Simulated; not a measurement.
# ReTe2 (1T sheet): how robust is the cRPA U?, part 2 of 2

Wanted: the sensitivity and cost of U and J for ReTe2 (1T sheet).

Constrained RPA on PBEsol, plane waves, PAW.

So far. Step 3 (Changed: 3×3×1 mesh): On the Re t2g shell, screening brings the on-site interaction from 12.5 eV down to U = 3.62 eV. Step 4 (Changed: accuracy high): On the Re t2g shell, screening brings the on-site interaction from 12.3 eV down to U = 3.46 eV.

**6. Changed: one k-point**

File input.yaml:

```yaml
crystal:
  lattice:
    - [0.0, 2.65677232, 2.65677232]
    - [2.65677232, -2.65677232, 0.0]
    - [17.60259385, 17.60259385, -17.60259385]
  atoms:
    - { symbol: Re, position: [0.0, 0.0, 0.3172382753] }
    - { symbol: Te, position: [0.3333333333, 0.6666666667, 0.3684277619] }
    - { symbol: Te, position: [0.6666666667, 0.3333333333, 0.2660487887] }
  periodic: [true, true, false]
kpoints:
  mp_grid: { grid: [6, 6, 1] }
hamiltonian:
  xc: pbesol
scf:
  occupations: { method: gaussian, width: 0.08 }
  n_extra_bands: 19
  max_iter: 150
  lower_state_search: "off"
output:
  crpa:
    kmesh: [1, 1, 1]
    target_bands: [v8, c1]
    projections:
      - { species: Re, l: d, shell: 5, orbitals: [dxz, dyz, dxy] }
      - { species: Te, l: p, shell: 5 }
```

Run with:

```
dft run input.yaml --threads 8 --pin off --max-ram 14745MiB --backend cpu --events-out ev --progress --plain --runs-dir out
```

Numbers of over 12 decimals in the logs are rounded to 6 here.

The program printed:

```text
[...]
Crystal: 3 atoms, lattice volume = 372.741 Å³
Basis set: ecut = 420 eV, 7349 PW (Γ)
Bands: 43, of which v1, the nominal top of the filled ones, is band 24 counted from 1 (23 counted from 0)
Symmetry: 12 space group operations
[...]
k-points: 7 of 36
[...]
screened: U = 3.5081 eV, U' = 2.6833 eV, J = 0.2804 eV
      screened, to within: U = 3.3e-2 eV, U' = 3.3e-2 eV, J = 3.8e-3 eV
      bare: V = 11.2895 eV, V' = 9.9923 eV, J = 0.4988 eV
    Site 2, 5P, 3 of 3 p orbitals (Wannier functions 7, 8, 9; wannier90's mr 1, 2, 3):
      screened: U = 3.5081 eV, U' = 2.6833 eV, J = 0.2804 eV
      screened, to within: U = 3.3e-2 eV, U' = 3.3e-2 eV, J = 3.8e-3 eV
      bare: V = 11.2895 eV, V' = 9.9923 eV, J = 0.4988 eV
[...]
[key lines of the parts left out:]
SCF converged after 7 iterations
Free energy (F): -24539.091643 eV
Fermi energy:    -4.159200 eV
```

The job ended after 37 s (8 threads of Arm Neoverse V2, shared host; peak memory 3 GiB; 4.3 min of CPU time).

The run ended normally, though the input holds a fault or crude settings.

The fault put into this input: one k-point. It printed U = 3.73 eV, which is no property of the model meant.

**7. Changed: PBE**

This step: constrained RPA on PBE, plane waves, PAW.

Changes to input.yaml since step 6:

```diff
@@ -13,3 +13,3 @@
 hamiltonian:
-  xc: pbesol
+  xc: pbe
 scf:
@@ -21,3 +21,3 @@
   crpa:
-    kmesh: [1, 1, 1]
+    kmesh: [6, 6, 1]
     target_bands: [v8, c1]
```

The program printed:

```text
[...]
Crystal: 3 atoms, lattice volume = 372.741 Å³
Basis set: ecut = 420 eV, 7349 PW (Γ)
Bands: 43, of which v1, the nominal top of the filled ones, is band 24 counted from 1 (23 counted from 0)
Symmetry: 12 space group operations
[...]
k-points: 7 of 36
[...]
screened: U = 3.4533 eV, U' = 2.6463 eV, J = 0.2518 eV
      screened, to within: U = 8.8e-3 eV, U' = 8.8e-3 eV, J = 8.6e-4 eV
      bare: V = 9.4629 eV, V' = 7.8582 eV, J = 0.4440 eV
    Site 2, 5P, 3 of 3 p orbitals (Wannier functions 7, 8, 9; wannier90's mr 1, 2, 3):
      screened: U = 3.4533 eV, U' = 2.6463 eV, J = 0.2518 eV
      screened, to within: U = 8.8e-3 eV, U' = 8.8e-3 eV, J = 8.6e-4 eV
      bare: V = 9.4629 eV, V' = 7.8582 eV, J = 0.4440 eV
[...]
[key lines of the parts left out:]
SCF converged after 7 iterations
Free energy (F): -24826.919209 eV
Fermi energy:    -4.096127 eV
```

The job ended after 6.3 min (8 threads; peak memory 3.3 GiB).

This step gave:

| Property | Result |
| --- | --- |
| U | 3.483 eV |
| U prime (inter-orbital) | 2.752 eV |
| J | 0.3471 eV |
| bare V | 12.36 eV |
| bare J | 0.4936 eV |
| stated bound on U | 0.007402 eV |
| U over bare V | 0.2818 |
| electrons in the window | 15.00 |
| head of the constrained inverse dielectric matrix | 0.6175 |
| least eigenvalue of the projection's overlap | 0.3020 |
| target functions | 9 |
| bands in the sums | 50 |
| width of the target bands | 7.084 eV |
| weight of the projected orbitals in the window | 0.9352 |

On the Re t2g shell, screening brings the on-site interaction from 12.4 eV down to U = 3.48 eV.

**8. Changed: strain +3%**

This step: constrained RPA on PBEsol, plane waves, PAW.

The cell differs from the one that the last finished run ended in (a 3.757 → 3.870 Å, b 3.757 → 3.870 Å).

Changes to input.yaml since step 7:

```diff
@@ -2,4 +2,4 @@
   lattice:
-    - [0.0, 2.65677232, 2.65677232]
-    - [2.65677232, -2.65677232, 0.0]
+    - [0.0, 2.7364754896, 2.7364754896]
+    - [2.7364754896, -2.7364754896, 0.0]
     - [17.60259385, 17.60259385, -17.60259385]
@@ -13,3 +13,3 @@
 hamiltonian:
-  xc: pbe
+  xc: pbesol
 scf:
@@ -26 +26,8 @@
       - { species: Te, l: p, shell: 5 }
+  local_orbitals:
+    kmesh: [12, 12, 1]
+    orbitals:
+      - { species: Re, l: d, shell: 5, orbitals: [dxz, dyz, dxy] }
+      - { species: Te, l: p, shell: 5 }
+    window: { bands: [v8, c1] }
+    seedname: lo
```

The program printed:

```text
[...]
Crystal: 3 atoms, lattice volume = 395.440 Å³
Basis set: ecut = 420 eV, 7781 PW (Γ)
Bands: 43, of which v1, the nominal top of the filled ones, is band 24 counted from 1 (23 counted from 0)
Symmetry: 12 space group operations
[...]
k-points: 7 of 36
[...]
screened: U = 3.4203 eV, U' = 2.6106 eV, J = 0.2463 eV
      screened, to within: U = 8.6e-3 eV, U' = 8.6e-3 eV, J = 8.4e-4 eV
      bare: V = 9.4095 eV, V' = 7.7832 eV, J = 0.4335 eV
    Site 2, 5P, 3 of 3 p orbitals (Wannier functions 7, 8, 9; wannier90's mr 1, 2, 3):
      screened: U = 3.4203 eV, U' = 2.6106 eV, J = 0.2463 eV
      screened, to within: U = 8.6e-3 eV, U' = 8.6e-3 eV, J = 8.4e-4 eV
      bare: V = 9.4095 eV, V' = 7.7832 eV, J = 0.4335 eV
[...]
[key lines of the parts left out:]
SCF converged after 7 iterations
Free energy (F): -24538.996168 eV
Fermi energy:    -4.391027 eV
```

Wall time 6.6 min (8 threads); peak memory 3.3 GiB.

Numbers from this step:

* U: 3.442 eV
* U prime (inter-orbital): 2.710 eV
* J: 0.3477 eV
* bare V: 12.36 eV
* bare J: 0.4944 eV
* stated bound on U: 0.007360 eV
* U over bare V: 0.2784
* electrons in the window: 15.00
* head of the constrained inverse dielectric matrix: 0.6164
* least eigenvalue of the projection's overlap: 0.3168
* target functions: 9
* bands in the sums: 50
* r.m.s. miss of the model bands: 0.001143 eV
* width of the target bands: 6.614 eV
* weight of the projected orbitals in the window: 0.9362

On the Re t2g shell, screening brings the on-site interaction from 12.4 eV down to U = 3.44 eV.

**9. Side by side**

Times are wall times on 8 threads of Arm Neoverse V2, shared host, good to a factor of about two.

```tsv
run	bare V (eV)	U (eV)	J (eV)	bound on U (eV)	width (eV)	time
target window	12.34	3.462	0.346	0.0073	7.10	6.1 min
3×3×1 mesh	12.51	3.618	0.355	0.0091	7.10	49 s
accuracy high	12.34	3.463	0.346	0.0006	7.10	11 min
PBE	12.36	3.483	0.347	0.0074	7.08	6.3 min
strain +3%	12.36	3.442	0.348	0.0074	6.61	6.6 min
```

**10. What came out**

```
target window : U 3.46 eV, J 0.35 eV
3×3×1 mesh    : U 3.62 eV, J 0.35 eV
accuracy high : U 3.46 eV, J 0.35 eV
PBE           : U 3.48 eV, J 0.35 eV
strain +3%    : U 3.44 eV, J 0.35 eV
```

**Reading.** 3×3×1 mesh moves U by +0.16 eV at 0.14 times the time. Accuracy high moves U by +0.0004 eV (within the solver's bounds, for the mean over orbitals). PBE moves U by +0.02 eV. Strain +3% moves U by −0.02 eV. The printed bound covers the solver alone, not the mesh, and no denser mesh than the base was run. The parent state is non-magnetic and the interaction static (zero frequency); U depends on the window and the orbitals, so it belongs to this model alone. Spin-orbit coupling, which is strong for atoms this heavy, is left out. A window that holds the anion p bands defines a model with explicit ligands; its U belongs to that model and is not the U of DFT+U.

[Paths, hosts, dates, memory and timing lines, banners, echoed tables and standing remarks are left out of the program output.]

[Logs are printed without paths, hosts, clocks, repeated set-up lines and the standing remarks that a program may print on its own settings, such as how far it seeks lower states.]

[Runs of the session that timed out or met a known fault of the program may be left out.]

[Hosts, paths, dates, database ids (printed as entryN), source tags and the programs' standing remarks are cut or masked in the printed files.]
